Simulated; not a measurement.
# KF (model cell, started as layered BN type): phonons and vibrational spectra, part 2 of 2

The cell of KF (model cell, started as layered BN type) is at rest. What are its phonons? After the zone centre comes a 2×2×2 q mesh on a 6×6×4 k mesh.

DFT PBE, scalar-relativistic, plane waves, PAW.

So far. Step 2 (Zone-centre response): Before it was imposed, the acoustic sum rule was missed by 4.2e-4 eV/Å² and the charge sum rule by 4.4e-5 e. Small misses are needed for a sound result but don't prove that mesh and cutoff are converged. The lowest optical mode is real, 91.3 cm⁻¹.

The structure was built from a prototype and need not be the compound's stable phase.

**3. The dispersion**

Stability and thermal properties need the whole zone. Linear response on a 2×2×2 q mesh gives force constants as far as a supercell of that size would, and the tensors from the zone-centre run are typed in so that the long-range dipole term is interpolated apart.

File input.yaml:

```yaml
crystal:
  lattice:
    - [4.5488216422, -3.0408e-06, 0.0]
    - [-2.2744081877, 3.9393966199, 0.0]
    - [0.0, 0.0, 5.3731241609]
  atoms:
    - { symbol: K, position: [0.3333333333, 0.6666666667, 0.25] }
    - { symbol: K, position: [0.6666666667, 0.3333333333, 0.75] }
    - { symbol: F, position: [0.6666666667, 0.3333333333, 0.25] }
    - { symbol: F, position: [0.3333333333, 0.6666666667, 0.75] }
kpoints:
  mp_grid: { grid: [6, 6, 4] }
hamiltonian:
  xc: pbe
scf:
  occupations: { method: fixed }
output:
  eigenvalues: true
phonons:
  method: dfpt
  qmesh: [2, 2, 2]
  temperatures: { t_max: 1000, t_step: 50 }
  qpath:
    path:
      - [[0.0, 0.0, 0.0], [0.5, 0.0, 0.0], [0.33333333, 0.33333333, 0.0], [0.0, 0.0, 0.0], [0.0, 0.0, 0.5], [0.5, 0.0, 0.5], [0.33333333, 0.33333333, 0.5], [0.0, 0.0, 0.5]]
      - [[0.5, 0.0, 0.5], [0.5, 0.0, 0.0]]
      - [[0.33333333, 0.33333333, 0.5], [0.33333333, 0.33333333, 0.0]]
    npoints: 10
  non_analytic_term:
    high_frequency_dielectric_tensor: [[1.7698, 0.0, 0.0], [0.0, 1.7698, 0.0], [0.0, 0.0, 1.8075]]
    born_effective_charges:
      - { species: K, tensor: [[1.0602, 0.0, 0.0], [0.0, 1.0602, 0.0], [0.0, 0.0, 1.15]] }
      - { species: K, tensor: [[1.0602, 0.0, 0.0], [0.0, 1.0602, 0.0], [0.0, 0.0, 1.15]] }
      - { species: F, tensor: [[-1.0602, 0.0, 0.0], [0.0, -1.0602, 0.0], [0.0, 0.0, -1.15]] }
      - { species: F, tensor: [[-1.0602, 0.0, 0.0], [0.0, -1.0602, 0.0], [0.0, 0.0, -1.15]] }
    source: "zone-centre run at this cell"
```

The run is started by

```
dft run input.yaml --threads 4 --pin off --max-ram 7168MiB --backend cpu --events-out ev --progress --plain --runs-dir out
```

Numbers of over 12 decimals in the logs are rounded to 6 here.

Output:

```text
Warning: phonons: the dynamical matrix that this run interpolates holds no multipole term above the dipole-dipole one, and a site of this crystal is no centre of inversion, so its interpolated transverse optical and acoustic branches and sound speeds can stay off near Gamma, and the density of states and the thermodynamics with them. What a run solves at a wave vector of phonons.qpoints, Gamma apart, where the deck admits one, is free of this, and under fd what a larger phonons.supercell samples
[...]
Crystal: 4 atoms, lattice volume = 96.284 Å³
Basis set: ecut = 420 eV, 1859 PW (Γ), exchange–correlation on 64×64×72 points (8 copies of the dense FFT grid, shifted against one another)
Bands: 20, of which v1, the nominal top of the filled ones, is band 16 counted from 1 (15 counted from 0)
Symmetry: 24 space group operations
k-points: 21 of 144
[...]
SCF iter   1: F=—  HF=-4697.464632 eV  |F-HF|=—  |Δ(HF+E_count)|=         —  Δρ=5.82e-4  dr2=3.98e-4  ethr=1.77e-3  ⟨swp⟩=4.9  Hψ=1794  notcnv=0  defer=40
[...]
SCF iter   9: F=-4697.464681 eV  HF=-4697.464681 eV  |F-HF|=0.00e0  |Δ(HF+E_count)|=  1.82e-12  Δρ=3.10e-8  dr2=6.40e-13  ethr=1.00e-12  ⟨swp⟩=7.5  Hψ=2277  notcnv=0
SCF 1 converged in 9 iterations: F = -4697.464681 eV  dr2 = 6.40e-13
[...]
NSCF: frozen V_eff on 21 k-points
[...]
DFPT response loops at q = (0, 0, 0) (fractional): preconditioner auto → none (the input reference at scf.mixing.eps_inf says where Resta's filter doesn't serve); β = 0.50; Broyden in place of MSR1
[...]
SCF converged after 9 iterations
Free energy (F): -4697.464681 eV
[...]
Internal energy: -4697.464681 eV  (E = F + TS)
E sigma→0 (E₀):  -4697.464681 eV
Fermi energy:    -0.051894 eV
[...]
--- Band table (eV; the first three rows and the last of 21) ---
  k-point 0: bands = [... 12 lower, -0.3274, -0.3274, -0.2329, -0.0519, 5.1907, 9.6054, 10.3228, 10.3228]
  k-point 1: bands = [... 12 lower, -0.3444, -0.3408, -0.3408, -0.2730, 5.6449, 8.3010, 10.3520, 10.3520]
  k-point 2: bands = [... 12 lower, -0.3543, -0.3543, -0.3543, -0.3543, 6.7683, 6.7683, 10.6886, 10.6886]
  k-point 20: bands = [... 12 lower, -0.3132, -0.3132, -0.2100, -0.2100, 7.7909, 7.7909, 10.0684, 10.0684]
--- Phonons (Γ-DFPT): 4 representative perturbations + reference (Σ response iterations 13) ---
  ASR residual: 3.211e-4 → 0.000e0 eV/Å²; symmetrization residual: 3.206e-6 eV/Å²
  ASR residual per site (eV/Å²): 3.21e-4 3.21e-4 1.88e-4 1.88e-4
[...]
--- Phonons (arbitrary-q DFPT): 4 irreducible q on the 2×2×2 mesh ---
  q = [0.0000, 0.0000, 0.0000] (star 1, of the zone-centre solve; hermiticity 2.52e-6, symmetrization 4.78e-7): -0.00 0.00 0.00 91.30 91.30 154.60 171.89 192.79 192.79 194.62 194.69 194.69
  q = [0.0000, 0.0000, -0.5000] (star 1, 4 solved perturbations in 162 linear systems a pass and spin channel, the states on 60 of 144 k-point pairs; hermiticity 5.27e-6, symmetrization 4.60e-6): 65.19 65.19 65.19 65.19 135.40 135.40 193.98 193.98 193.98 193.98 245.83 245.83
[...]
sum rule: each row above includes the acoustic sum rule's correction from the zone centre's row sums; it moved no ω² by more than (1.64 cm⁻¹)²
  mesh force constants: q→R imaginary residual 1.30e-17; ASR residual 3.211e-4 → 0.000e0 eV/Å²; symmetrization residual 2.665e-15 eV/Å²
  interpolated dispersion: 94 rows × 12 modes
  density of states and harmonic sums: on the 16×16×12 q-mesh, interpolated from the force constants of a 2×2×2 supercell (with the dipole–dipole term of supplied tensors)
  largest difference from the sums on the solved wave vectors: F 7.28e-2 eV, S 1.05e-4 and C_V 3.21e-5 eV/K
  zero-point energy: 0.114111 eV/cell   skipped modes (ω ≤ 0): 3   left out of the sums: 8.14e-5 of the cell's modes: C_V's classical limit lies that fraction below 3 k_B per atom; for a crystal, a wire or a layer, F and S can be off by more, and a phonons.interpolated_qmesh denser along its periods is the remedy for the sampling
```

The job ended after 47 s (4 threads of Arm Neoverse V1, shared host; peak memory 0.65 GiB).

Numbers from this step:

```
sum-rule residual before enforcement                    : 3.21e-4 eV/Å²
lowest frequency on the path                            : 0 cm⁻¹
highest frequency on the path or at a solved wavevector : 297.8 cm⁻¹
mean frequency                                          : 153.4 cm⁻¹
Debye temperature (second moment)                       : 304 K
logarithmic mean frequency                              : 140.2 cm⁻¹
lowest mode on the q mesh (acoustic modes at Γ apart)   : 31.96 cm⁻¹
zero-point energy per atom                              : 28.53 meV
heat capacity at 300 K                                  : 23.71 J/(mol atoms K)
vibrational entropy at 300 K                            : 35.47 J/(mol atoms K)
```

Frequencies (cm⁻¹) solved at each irreducible wavevector; negative means imaginary. Frequencies by wavevector, by row:

```
q in reciprocal lattice units  star  mode 1  mode 2  mode 3  mode 4  mode 10  mode 11  mode 12
                        0 0 0     1       0       0       0    91.3    194.6    194.7    194.7
                     0 0 -0.5     1    65.2    65.2    65.2    65.2      194    245.8    245.8
                     0 -0.5 0     3      32    82.3   117.8     118    190.6    215.5    231.9
                  0 -0.5 -0.5     3    86.9    86.9   108.2   108.2    186.8    235.4    235.4
```

Interpolated from a 2×2×2 q mesh, with the LO-TO term (at Γ the limit along the path; where Γ stands inside the path, tables give the limit on arrival). Phonon branches along the path, in cm⁻¹:

```
    point  branch 1  branch 2  branch 3  branch 4  branch 9  branch 10  branch 11  branch 12
        Γ         0         0         0        91       193        195        195        298
  halfway        22        50        80       105       191        192        194        276
        M        32        82       118       118       186        191        216        232
  halfway        54        87       114       127       188        191        210        222
        K        69       101       101       134       196        196        196        208
  halfway        36        57        87       118       190        192        194        268
        Γ         0         0         0        91       193        195        195        298
  halfway        36        36        77        85       194        194        203        283
        A        65        65        65        65       194        194        246        246
  halfway        76        76        95        95       191        191        250        250
        L        87        87       108       108       187        187        235        235
  halfway        98        98       113       113       192        192        231        231
        H       102       102       126       126       197        197        224        224
  halfway        87        87        96        96       191        191        248        248
        A        65        65        65        65       194        194        246        246
jump to L        87        87       108       108       187        187        235        235
  halfway        54        91       110       117       184        190        228        234
        M        32        82       118       118       186        191        216        232
jump to H       102       102       126       126       197        197        224        224
  halfway        90       101       101       152       196        203        215        215
        K        69       101       101       134       196        196        196        208
```

Tetrahedra on a 16×16×12 mesh, mean over bins of 5 cm-1. Interpolated from a 2×2×2 q mesh. Phonon density of states against wavenumber; read off at these points:

wavenumber (cm⁻¹), phonon density of states (1/cm⁻¹/cell) and a bar:
```
        2      0.000 
       12      0.002 
       18      0.003 
       28      0.008 #
       32      0.013 #
       42      0.019 ##
       52      0.023 ##
       58      0.026 ###
       68      0.033 ###
       72      0.035 ####
       82      0.049 #####
       92      0.060 ######
       98      0.059 ######
      108      0.067 #######
      112      0.070 ########
      122      0.055 ######
      132      0.035 ####
      138      0.026 ###
      148      0.045 #####
      152      0.102 ###########
      162      0.043 #####
      168      0.084 #########
      172      0.124 #############
      178      0.080 #########
      188      0.129 ##############
      192      0.280 ##############################
      202      0.024 ###
      208      0.022 ##
      218      0.025 ###
      228      0.035 ####
      232      0.038 ####
      242      0.025 ###
      248      0.021 ##
      258      0.016 ##
      268      0.013 #
      272      0.011 #
      282      0.008 #
      288      0.006 #
      298      0.000
```

The partial phonon density of states has structure finer than the step of the table below, so its rows give means over 10 cm⁻¹, whole bins alone (the curve runs from -10 to 315 cm⁻¹). Peaks (cm⁻¹: height): F 192.4: 0.180; K 114.7: 0.0577, 153.5: 0.0577, 171.9: 0.0511, 190.3: 0.0669.

Phonopy on the run's constants, 15x15x11 mesh, Gaussian sigma 2.3 cm-1. Interpolated from a 2×2×2 q mesh. Table of partial phonon density of states by wavenumber; means over each step; values in 1/cm⁻¹/cell:

```
wavenumber (cm⁻¹)        F        K
                0   6.1e-5   1.2e-4
               10   4.2e-4   8.7e-4
               20  0.00155  0.00321
               30  0.00364  0.00754
               40  0.00557   0.0117
               50  0.00682   0.0149
               60  0.00842   0.0193
               70  0.00978   0.0240
               80   0.0119   0.0323
               90   0.0135   0.0433
              100   0.0114   0.0478
              110   0.0115   0.0548
              120   0.0111   0.0505
              130  0.00801   0.0331
              140  0.00600   0.0257
              150   0.0233   0.0459
              160   0.0354   0.0324
              170   0.0538   0.0410
              180   0.0519   0.0256
              190    0.134   0.0500
              200   0.0427  0.00923
              210   0.0208  0.00174
              220   0.0249  0.00188
              230   0.0341  0.00334
              240   0.0247  0.00439
              250   0.0143  0.00383
              260   0.0115  0.00385
              270  0.00887  0.00346
              280  0.00600  0.00259
              290  0.00335  0.00155
              300   4.2e-4   2.0e-4
              310        0        0
```

Harmonic thermodynamic functions per atom, from the density of states. Interpolated from a 2×2×2 q mesh. Thermodynamic functions, by row:

```
T (K)  F_vib (meV/atom)  S (J/mol-atom/K)  C_V (J/mol-atom/K)
    0             28.53                 0                   0
   50             27.91             3.815               7.656
  100             23.76             12.29               16.72
  200              3.38              26.1               22.32
  300            -28.81             35.47               23.71
  400            -69.31             42.37               24.24
  500            -116.1             47.81               24.49
  600            -168.1             52.29               24.62
  700            -224.3             56.09               24.71
  800            -284.2              59.4               24.76
  900            -347.3             62.31                24.8
 1000            -413.2             64.93               24.83
```

Harmonic mean-square displacement, third of the trace. Interpolated from a 2×2×2 q mesh. Mean square displacements, by row:

```
T (K)  K1 U_eq (Å²)  K2 U_eq (Å²)  F3 U_eq (Å²)  F4 U_eq (Å²)
    0       0.00414       0.00414       0.00597       0.00597
  100       0.00914       0.00914       0.01072       0.01072
  300       0.02485       0.02485       0.02712       0.02712
  600        0.0492        0.0492       0.05318       0.05318
```

Symmetry leaves 4 wavevectors to solve. The lowest mode among them, the acoustic zeros apart, lies at q = (0, -0.5, 0) and is real, 32.0 cm⁻¹.

**4. Another isotope**

An isotope changes the mass and not the force constants, so no new electronic calculation is needed; the shifts show which modes move this element.

The same force constants with the mass of K changed from 39.098 to 40.962 u (phonopy, no LO-TO term). Both lists are sorted by frequency; levels can cross, so a row need not hold one and the same mode. Modes under 3 cm⁻¹ are left out. Isotope shifts, by row, the first 40 of 45 rows:

```
          q  rank  natural mass (cm⁻¹)  changed mass (cm⁻¹)
      0 0 0     4                 91.3                89.79
      0 0 0     5                 91.3                89.79
      0 0 0     6                154.6                151.5
      0 0 0     7                171.9                170.6
      0 0 0     8                192.8                191.5
      0 0 0     9                192.8                191.5
      0 0 0    10                194.6                193.2
      0 0 0    11                194.7                193.2
      0 0 0    12                194.7                194.1
   0 0 -0.5     1                65.19                64.14
   0 0 -0.5     2                65.19                64.14
   0 0 -0.5     3                65.19                64.14
   0 0 -0.5     4                65.19                64.14
   0 0 -0.5     5                135.4                132.9
   0 0 -0.5     6                135.4                132.9
   0 0 -0.5     7                  194                192.6
   0 0 -0.5     8                  194                192.6
   0 0 -0.5     9                  194                192.6
   0 0 -0.5    10                  194                192.6
   0 0 -0.5    11                245.8                244.6
   0 0 -0.5    12                245.8                244.6
   0 -0.5 0     1                31.96                31.47
   0 -0.5 0     2                82.29                80.93
   0 -0.5 0     3                117.8                115.8
   0 -0.5 0     4                  118                115.9
   0 -0.5 0     5                127.5                  125
   0 -0.5 0     6                155.2                152.1
   0 -0.5 0     7                179.1                177.9
   0 -0.5 0     8                182.5                181.1
   0 -0.5 0     9                186.2                185.1
   0 -0.5 0    10                190.6                189.5
   0 -0.5 0    11                215.5                214.7
   0 -0.5 0    12                231.9                231.1
0 -0.5 -0.5     1                 86.9                85.48
0 -0.5 -0.5     2                 86.9                85.48
0 -0.5 -0.5     3                108.2                105.7
0 -0.5 -0.5     4                108.2                105.7
0 -0.5 -0.5     5                159.4                159.1
0 -0.5 -0.5     6                159.4                159.1
0 -0.5 -0.5     7                176.8                173.1
```

A mode of this element alone would shift by -2.30 %. The highest zone-centre frequency without the field goes from 194.7 to 194.1 cm⁻¹ (-0.3 %). The product of the frequency ratios over all optical modes at Γ is 0.912; the product rule, (m/m′)^(3k/2) (M′/M)^(3/2) with k = 2 such atoms and M the mass of the cell, gives 0.912.

**5. Outcome**

* space group (within 0.01 Å): P6_3/mmc
* volume per atom: 24.1 Å³
* gap on the k-mesh: 5.24 eV
* highest optical mode at the zone centre (no LO-TO term): 195 cm⁻¹
* top of the zone-centre spectrum with the field: 298 cm⁻¹
* lowest optical zone-centre mode: 91.3 cm⁻¹
* mean high-frequency dielectric constant: 1.78
* mean static dielectric constant: 4.56
* largest Born charge (third of the trace): 1.09 e
* lowest mode on the q mesh (acoustic modes at Γ apart): 32.0 cm⁻¹
* highest frequency on the path or at a solved wavevector: 298 cm⁻¹
* zero-point energy per atom: 28.5 meV
* heat capacity at 300 K: 23.7 J/(mol atoms K)
* vibrational entropy at 300 K: 35.5 J/(mol atoms K)
* Debye temperature (second moment): 304 K
* imaginary modes on the 2×2×2 q mesh: none

The structure is a minimum as far as tested: no mode is imaginary at the 4 irreducible wavevectors of the 2×2×2 mesh, and the softest away from the acoustic zeros lies at 32 cm⁻¹. Without the field, the optical modes at Γ span 91 to 195 cm⁻¹. The highest mode in this list at Γ, 194.7 cm⁻¹, has its largest share on F (67 % of the kinetic energy). With the macroscopic field of the longitudinal modes the top of the zone-centre spectrum lies at 298 cm⁻¹, against 195 cm⁻¹ without it. Lattice motion raises the mean dielectric constant from 1.782 to 4.556. The strongest infrared line is at 195 cm⁻¹. Averaged over orientations, the strongest Raman line at 532 nm and 300 K is at 193 cm⁻¹. The program warns that the interpolation holds no quadrupole term, so branches close to Γ can be off in this crystal. The starting cell was built on a prototype and not taken from a measurement, so the phase need not exist. These are harmonic frequencies at zero temperature: anharmonic shifts, linewidths and thermal expansion are left out.

[Logs are printed without paths, hosts, clocks, repeated set-up lines and the standing remarks that a program may print on its own settings, such as how far it seeks lower states.]

[Hosts, paths, dates, database ids (printed as entryN), source tags and the programs' standing remarks are cut or masked in the printed files.]
